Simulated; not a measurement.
# Nb(110) / 2 layers W(110) / Nb(110): conductance against the functional, part 2 of 2

A convergence study of Nb(110) / 2 layers W(110) / Nb(110) over the functional.

unnamed code; plane-wave DFT, LDA, PAW files; ballistic transport by layer matching (Landauer), zero bias (the session's first sound run).

So far, junction conductance per cell (G₀): step 2 (rung 1, LDA) 1.02; step 3 (PBEsol) 1.02; step 4 (PBE) 1.01. Also lead conductance per cell (G₀): step 2 1.83; step 3 1.81; step 4 1.81.

## Step 5: Rung 4

This rung of a ladder sets the functional to rpbe, with a cutoff of 420 eV.

This step: plane-wave DFT, RPBE, PAW files; ballistic transport by layer matching (Landauer), zero bias.

The input, input.yaml:

```yaml
crystal:
  lattice:
    - [1.65315, -2.3379071506, 0.0]
    - [1.65315, 2.3379071506, 0.0]
    - [0.0, 0.0, 22.8040638575]
  atoms:
    - { symbol: Nb, position: [0.0, 0.0, 0.051260757] }
    - { symbol: Nb, position: [0.5, 0.5, 0.1537822709] }
    - { symbol: Nb, position: [0.0, 0.0, 0.2563037848] }
    - { symbol: Nb, position: [0.5, 0.5, 0.3588252988] }
    - { symbol: W, position: [0.0, 0.0, 0.4550430279] }
    - { symbol: W, position: [0.5, 0.5, 0.5449569721] }
    - { symbol: Nb, position: [0.0, 0.0, 0.6411747012] }
    - { symbol: Nb, position: [0.5, 0.5, 0.7436962152] }
    - { symbol: Nb, position: [0.0, 0.0, 0.8462177291] }
    - { symbol: Nb, position: [0.5, 0.5, 0.948739243] }
kpoints:
  mp_grid: { grid: [12, 12, 2] }
hamiltonian:
  xc: rpbe
scf:
  occupations: { method: fermi_dirac, width: 0.1 }
output:
  transmission:
    leads: [[0, 1]]
    kmesh: [18, 18]
    e_range: [-0.27, 0.27]
    de: 0.036
```

Run with:

```console
$ dft run input.yaml --threads 4 --pin off --max-ram 8192MiB --backend cpu --events-out ev --progress --plain --runs-dir out
```

Numbers of over 12 decimals in the logs are rounded to 6 here.

What it wrote:

```text
[...]
Crystal: 10 atoms, lattice volume = 176.271 Å³
Basis set: ecut = 420 eV, 3459 PW (Γ)
Bands: 80, of which v1, the nominal top of the filled ones, is band 66 counted from 1 (65 counted from 0)
Symmetry: 8 space group operations
[...]
k-points: 86 of 288
[...]
--- Transmission ---
  basis      : 67 plane waves across, 39 finite elements along
  points     : 91, standing for a mesh of 18 x 18
[...]
filled         : 23.9 meV over the level at which it is neutral
    channels       : 1.682099e0 a spin
[...]
slowest decay  : 0.0200 /Å at (-0.4444, 0.1667)
  junction   : crystal 0 to crystal 0, 0.70 to 21.16 Å
    transmission   : 9.918259e-1 a spin
[...]
resistance     : 4.3459e-4 Ω µm² beyond half of each lead's own
[key lines of the parts left out:]
SCF converged after 7 iterations
Free energy (F): -57268.711515 eV
Fermi energy:    18.613315 eV
```

The job ended after 86 s (4 threads of Arm Neoverse V1, shared host; peak memory 1.1 GiB).

Numbers from this step:

```yaml
free_energy: -57268.7115 eV
energy_at_zero_smearing: -57268.5287 eV
fermi_energy: 18.61 eV
step_of_the_lead_s_potential: 3.5 meV
ballistic_conductance_of_the_lead: 1.81e15 S/m²
estimated_errors_of_the_lead_s_conductance: 0, 8.6, 4.4 % (band edges, k-mesh, distance from neutral)
lead_conductance_per_cell: 1.808 G₀
conductance_of_the_junction: 1.01e15 S/m²
junction_conductance_per_cell: 1.011 G₀
estimated_errors_of_the_junction_s_conductance: 0, 0, 8.5, 0.9, 2.3 % (energy step, band edges, k-mesh, leads' steps, distance from neutral)
area_resistance_that_the_stack_adds_contact_term_taken_off_spin_by_spin: 0.4346 fΩ m²
```

Per spin. Transmission, zone mean against energy, zero at the Fermi level:

```tsv
energy (eV)	transmission, zone mean
-0.270	1.09
-0.234	1.11
-0.198	1.13
-0.162	1.12
-0.126	1.11
-0.090	1.10
-0.054	1.07
-0.018	1.03
0.018	0.992
0.054	0.953
0.090	0.927
0.126	0.895
0.162	0.866
0.198	0.852
0.234	0.812
0.270	0.788
```

The conductance of the junction is 1.0e15 S/m², 0.33 % under the 1.0e15 S/m² of the last finished run, within the error estimates, leads' steps apart, of 8.5 and 8.5 %.

## Step 6: Rung 5, cutoff 500 eV

This rung of a ladder sets the functional to r2scan, with a cutoff of 500 eV.

This step: plane-wave DFT, r2SCAN, PAW files; ballistic transport by layer matching (Landauer), zero bias.

input.yaml: that of step 5 with these lines changed.

```diff
@@ -19,3 +19,3 @@
 hamiltonian:
-  xc: rpbe
+  xc: r2scan
 scf:
```

What it wrote:

```text
[...]
Crystal: 10 atoms, lattice volume = 176.271 Å³
Basis set: ecut = 500 eV, 4457 PW (Γ), exchange–correlation on 96×96×720 points (64 copies of the dense FFT grid, shifted against one another)
Bands: 80, of which v1, the nominal top of the filled ones, is band 66 counted from 1 (65 counted from 0)
Symmetry: 8 space group operations
[...]
k-points: 86 of 288
[...]
--- Transmission ---
  basis      : 83 plane waves across, 40 finite elements along
  points     : 91, standing for a mesh of 18 x 18
[...]
filled         : 28.9 meV over the level at which it is neutral
    channels       : 1.694444e0 a spin
[...]
slowest decay  : 0.0539 /Å at (-0.2222, 0.1111)
  junction   : crystal 0 to crystal 0, 0.70 to 21.16 Å
    transmission   : 9.887803e-1 a spin
[...]
resistance     : 4.3254e-4 Ω µm² beyond half of each lead's own
[key lines of the parts left out:]
SCF converged after 10 iterations
Free energy (F): -57303.824447 eV
Fermi energy:    18.465708 eV
```

The job ended after 2.2 min (4 threads; peak memory 1.6 GiB; 7.7 min of CPU time).

Numbers from this step:

```yaml
free_energy: -57303.8244 eV
energy_at_zero_smearing: -57303.6489 eV
fermi_energy: 18.47 eV
step_of_the_lead_s_potential: 3.2 meV
ballistic_conductance_of_the_lead: 1.78e15 S/m²
estimated_errors_of_the_lead_s_conductance: 0, 9.4, 5.3 % (band edges, k-mesh, distance from neutral)
lead_conductance_per_cell: 1.777 G₀
junction_conductance_per_cell: 1.004 G₀
estimated_errors_of_the_junction_s_conductance: 0, 0, 8.5, 0.7, 2.3 % (energy step, band edges, k-mesh, leads' steps, distance from neutral)
area_resistance_that_the_stack_adds_contact_term_taken_off_spin_by_spin: 0.4325 fΩ m²
```

Per spin. Table of transmission, zone mean by energy, zero at the Fermi level:

```tsv
energy (eV)	transmission, zone mean
-0.270	1.10
-0.234	1.10
-0.198	1.12
-0.162	1.11
-0.126	1.08
-0.090	1.08
-0.054	1.05
-0.018	1.02
0.018	0.989
0.054	0.959
0.090	0.928
0.126	0.900
0.162	0.875
0.198	0.850
0.234	0.823
0.270	0.805
```

The conductance of the junction is 1.0e15 S/m², 0.77 % under the 1.0e15 S/m² of the last finished run, within the error estimates, leads' steps apart, of 8.5 and 8.5 %.

## Step 7: The ladder

Times are for 4 threads of Arm Neoverse V1, shared host. The runs compared:

```tsv
no.	rung	conductance of the junction (S/m²)	area resistance that the stack adds (contact term taken off, spin by spin) (fΩ m²)	time	memory (GiB)
1	lda	1.03e15	0.4280	84 s	1.1
2	pbesol	1.02e15	0.4282	86 s	1.1
3	pbe	1.02e15	0.4322	85 s	1.1
4	rpbe	1.01e15	0.4346	86 s	1.1
5	r2scan	1.01e15	0.4325	2.2 min	1.6
```

The runs together. Table of transmission, zone mean by energy, zero at the Fermi level:

```tsv
energy (eV)	lda	pbesol	pbe	rpbe	r2scan
-0.270	1.09	1.10	1.09	1.09	1.10
-0.234	1.13	1.12	1.12	1.11	1.10
-0.198	1.15	1.14	1.14	1.13	1.12
-0.162	1.14	1.13	1.12	1.12	1.11
-0.126	1.13	1.12	1.11	1.11	1.08
-0.090	1.12	1.11	1.10	1.10	1.08
-0.054	1.08	1.08	1.07	1.07	1.05
-0.018	1.05	1.04	1.03	1.03	1.02
0.018	1.01	0.999	0.995	0.992	0.989
0.054	0.967	0.959	0.956	0.953	0.959
0.090	0.935	0.932	0.929	0.927	0.928
0.126	0.904	0.901	0.897	0.895	0.900
0.162	0.874	0.872	0.869	0.866	0.875
0.198	0.855	0.858	0.856	0.852	0.850
0.234	0.822	0.819	0.814	0.812	0.823
0.270	0.794	0.794	0.790	0.788	0.805
```

## Step 8: Summary of results

- conductance, functional lda: 1.027×10¹⁵ S/m²
- conductance, functional pbesol: 1.021×10¹⁵ S/m²
- conductance, functional pbe: 1.017×10¹⁵ S/m²
- conductance, functional rpbe: 1.014×10¹⁵ S/m²
- conductance, functional r2scan: 1.006×10¹⁵ S/m²

In words: Over the ladder the conductance spans 2.1 %. The choices span 2.1 % in the conductance and a factor of 1.5 in time; none of them is the reference. Spin-orbit coupling is left out, which matters for W. The program's error estimate for the conductance, leads' steps apart, is near 8.6 %. W(110) is stretched by 4.5 % in plane to fit Nb(110), at its own atomic volume.

[Logs are printed without paths, hosts, clocks, repeated set-up lines and the standing remarks that a program may print on its own settings, such as how far it seeks lower states.]

[Hosts, paths, dates, database ids (printed as entryN), source tags and the programs' standing remarks are cut or masked in the printed files.]
